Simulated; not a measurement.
# Changed inputs in constrained RPA: SrMoO3 (Pm-3m), part 2 of 2

What does U in SrMoO3 (Pm-3m) depend on besides the window?

Constrained RPA on LDA, plane waves, PAW.

So far. Step 4 (Changed: 8×8×8 mesh): On the Mo t2g shell, screening brings the on-site interaction from 11.5 eV down to U = 3.01 eV. Step 6 (Changed: accuracy low): On the Mo t2g shell, screening brings the on-site interaction from 11.6 eV down to U = 3.00 eV.

## (7) Changed: one k-point

Contents of input.yaml:

```yaml
crystal:
  lattice:
    - [0.0, -3.976, 0.0]
    - [0.0, 0.0, 3.976]
    - [-3.976, 0.0, 0.0]
  atoms:
    - { symbol: Sr, position: [0.0, 0.0, 0.0] }
    - { symbol: Mo, position: [0.5, 0.5, 0.5] }
    - { symbol: O, position: [0.5, 0.5, 0.0] }
    - { symbol: O, position: [0.5, 0.0, 0.5] }
    - { symbol: O, position: [0.0, 0.5, 0.5] }
kpoints:
  mp_grid: { grid: [6, 6, 6] }
hamiltonian:
  xc: lda
scf:
  occupations: { method: gaussian, width: 0.08 }
  n_extra_bands: 19
  max_iter: 150
  lower_state_search: "off"
output:
  crpa:
    kmesh: [1, 1, 1]
    target_bands: [v1, c2]
    projections: [{ species: Mo, l: d, shell: 4, orbitals: [dxz, dyz, dxy] }]
```

On the command line:

```
$ dft run input.yaml --threads 16 --pin off --max-ram 27648MiB --backend cpu --events-out ev --progress --plain --runs-dir out
```

Numbers of over 12 decimals in the logs are rounded to 6 here.

What it wrote:

```text
[...]
Crystal: 5 atoms, lattice volume = 62.855 Å³
Basis set: ecut = 420 eV, 1237 PW (Γ)
Bands: 40, of which v1, the nominal top of the filled ones, is band 21 counted from 1 (20 counted from 0)
Symmetry: 48 space group operations
[...]
k-points: 20 of 216
[...]
k-point 19: bands = [... 17 lower, 10.1050, 10.1050, 10.1050, 15.2626, 15.2626, 15.2626, 16.8677, 16.8677, ... 15 higher]
[...]
χ-basis size per q: N_G = 251..251
[...]
Site 1, 4D, 3 of 5 d orbitals (Wannier functions 1, 2, 3; wannier90's mr 2, 3, 5):
      screened: U = 2.7229 eV, U' = 1.8964 eV, J = 0.4169 eV
      screened, to within: U = 8.0e-3 eV, U' = 8.0e-3 eV, J = 8.2e-4 eV
      bare: V = 14.6680 eV, V' = 13.5966 eV, J = 0.5509 eV
[...]
[key lines of the parts left out:]
SCF converged after 7 iterations
Free energy (F): -9958.097106 eV
Fermi energy:    13.628875 eV
```

The job ended after 1.9 s (16 threads of Arm Neoverse N1, shared host; peak memory 0.49 GiB).

The run ended normally, though the input holds a fault or crude settings.

The fault put into this input: one k-point. It printed U = 2.72 eV, which is no property of the model meant.

## (8) Changed: potentials

input.yaml, as its differences from that of step 7:

```diff
@@ -15,2 +15,3 @@
   xc: lda
+  pseudopotentials: { kind: paw, source: dft }
 scf:
@@ -22,3 +23,3 @@
   crpa:
-    kmesh: [1, 1, 1]
+    kmesh: [6, 6, 6]
     target_bands: [v1, c2]
```

What it wrote:

```text
[...]
Crystal: 5 atoms, lattice volume = 62.855 Å³
Basis set: ecut = 930 eV, 3959 PW (Γ)
Bands: 40, of which v1, the nominal top of the filled ones, is band 21 counted from 1 (20 counted from 0)
Symmetry: 48 space group operations
[...]
k-points: 20 of 216
[...]
k-point 19: bands = [... 17 lower, 10.1306, 10.1306, 10.1306, 15.2913, 15.2913, 15.2913, 16.8891, 16.8891, ... 15 higher]
[...]
χ-basis size per q: N_G = 208..251
[...]
Site 1, 4D, 3 of 5 d orbitals (Wannier functions 1, 2, 3; wannier90's mr 2, 3, 5):
      screened: U = 3.0060 eV, U' = 2.4035 eV, J = 0.2890 eV
      screened, to within: U = 3.7e-3 eV, U' = 3.7e-3 eV, J = 4.2e-4 eV
      bare: V = 11.5506 eV, V' = 10.6519 eV, J = 0.4031 eV
[...]
[key lines of the parts left out:]
SCF converged after 9 iterations
Free energy (F): -9959.462857 eV
Fermi energy:    13.651926 eV
```

It took 3.6 min on 16 threads; peak memory 2 GiB.

This step gave:

```yaml
u: 3.006 eV
u_prime_inter_orbital: 2.404 eV
j: 0.2890 eV
bare_v: 11.55 eV
bare_j: 0.4031 eV
stated_bound_on_u: 0.003684 eV
u_over_bare_v: 0.2602
electrons_in_the_window: 2.000
head_of_the_constrained_inverse_dielectric_matrix: 0.2069
least_eigenvalue_of_the_projection_s_overlap: 0.5948
target_functions: 3
bands_in_the_sums: 46
width_of_the_target_bands: 3.786 eV
weight_of_the_projected_orbitals_in_the_window: 0.7203
```

On the Mo t2g shell, screening brings the on-site interaction from 11.6 eV down to U = 3.01 eV.

## (9) Changed: potentials

This step: constrained RPA on LDA, plane waves, norm-conserving pseudopotentials.

input.yaml, as its differences from that of step 8:

```diff
@@ -15,3 +15,3 @@
   xc: lda
-  pseudopotentials: { kind: paw, source: dft }
+  pseudopotentials: { kind: nc }
 scf:
```

What it wrote:

```text
[...]
Crystal: 5 atoms, lattice volume = 62.855 Å³
Basis set: ecut = 1142.878222 eV, 5497 PW (Γ)
Bands: 40, of which v1, the nominal top of the filled ones, is band 21 counted from 1 (20 counted from 0)
Symmetry: 48 space group operations
[...]
k-points: 20 of 216
[...]
k-point 19: bands = [... 17 lower, 10.2186, 10.2186, 10.2186, 15.3794, 15.3794, 15.3794, 17.0037, 17.0037, ... 15 higher]
[...]
χ-basis size per q: N_G = 208..251
[...]
Site 1, 4D, 3 of 5 d orbitals (Wannier functions 1, 2, 3; wannier90's mr 2, 3, 5):
      screened: U = 3.0179 eV, U' = 2.4148 eV, J = 0.2893 eV
      screened, to within: U = 4.5e-3 eV, U' = 4.5e-3 eV, J = 7.0e-4 eV
      bare: V = 11.5665 eV, V' = 10.6667 eV, J = 0.4035 eV
[...]
[key lines of the parts left out:]
SCF converged after 9 iterations
Free energy (F): -4201.209105 eV
Fermi energy:    13.743963 eV
```

It took 5.1 min on 16 threads; peak memory 2.3 GiB; 72 min of CPU time.

Numbers from this step:

```
U                                                 : 3.018 eV
U prime (inter-orbital)                           : 2.415 eV
J                                                 : 0.2893 eV
bare V                                            : 11.57 eV
bare J                                            : 0.4035 eV
stated bound on U                                 : 0.004475 eV
U over bare V                                     : 0.2609
electrons in the window                           : 2.000
head of the constrained inverse dielectric matrix : 0.2078
least eigenvalue of the projection's overlap      : 0.5955
target functions                                  : 3
bands in the sums                                 : 46
width of the target bands                         : 3.777 eV
weight of the projected orbitals in the window    : 0.7206
```

On the Mo t2g shell, screening brings the on-site interaction from 11.6 eV down to U = 3.02 eV.

## (10) Side by side

Times are wall times on 16 threads of Arm Neoverse N1, shared host, good to a factor of about two.

| run | bare V (eV) | U (eV) | J (eV) | bound on U (eV) | width (eV) | time |
| --- | --- | --- | --- | --- | --- | --- |
| target window | 11.55 | 3.008 | 0.290 | 0.0036 | 3.77 | 67 s |
| 4×4×4 mesh | 11.62 | 2.979 | 0.291 | 0.0036 | 3.77 | 14 s |
| 8×8×8 mesh | 11.54 | 3.014 | 0.290 | 0.0036 | 3.77 | 4.6 min |
| accuracy low | 11.55 | 2.999 | 0.289 | 0.0468 | 3.77 | 35 s |
| potentials | 11.55 | 3.006 | 0.289 | 0.0037 | 3.79 | 3.6 min |
| potentials | 11.57 | 3.018 | 0.289 | 0.0045 | 3.78 | 5.1 min |

## (11) Summary of results

| Property | Result |
| --- | --- |
| target window | U 3.01 eV, J 0.29 eV |
| 4×4×4 mesh | U 2.98 eV, J 0.29 eV |
| 8×8×8 mesh | U 3.01 eV, J 0.29 eV |
| accuracy low | U 3.00 eV, J 0.29 eV |
| potentials | U 3.01 eV, J 0.29 eV |
| potentials | U 3.02 eV, J 0.29 eV |

**Reading.** 4×4×4 mesh moves U by −0.03 eV at 0.21 times the time. 8×8×8 mesh moves U by +0.01 eV (within the solver's bounds, for the mean over orbitals) at 4.1 times the time. Accuracy low moves U by −0.01 eV (within the solver's bounds, for the mean over orbitals). Potentials moves U by −0.002 eV (within the solver's bounds, for the mean over orbitals) at 3.2 times the time. Potentials moves U by +0.01 eV at 4.6 times the time. The printed bound covers the solver alone, not the mesh. The parent state is non-magnetic and the interaction static (zero frequency); U depends on the window and the orbitals, so it belongs to this model alone.

[Paths, hosts, dates, memory and timing lines, banners, echoed tables and standing remarks are left out of the program output.]

[Logs are printed without paths, hosts, clocks, repeated set-up lines and the standing remarks that a program may print on its own settings, such as how far it seeks lower states.]

[Runs of the session that timed out or met a known fault of the program may be left out.]

[Hosts, paths, dates, database ids (printed as entryN), source tags and the programs' standing remarks are cut or masked in the printed files.]
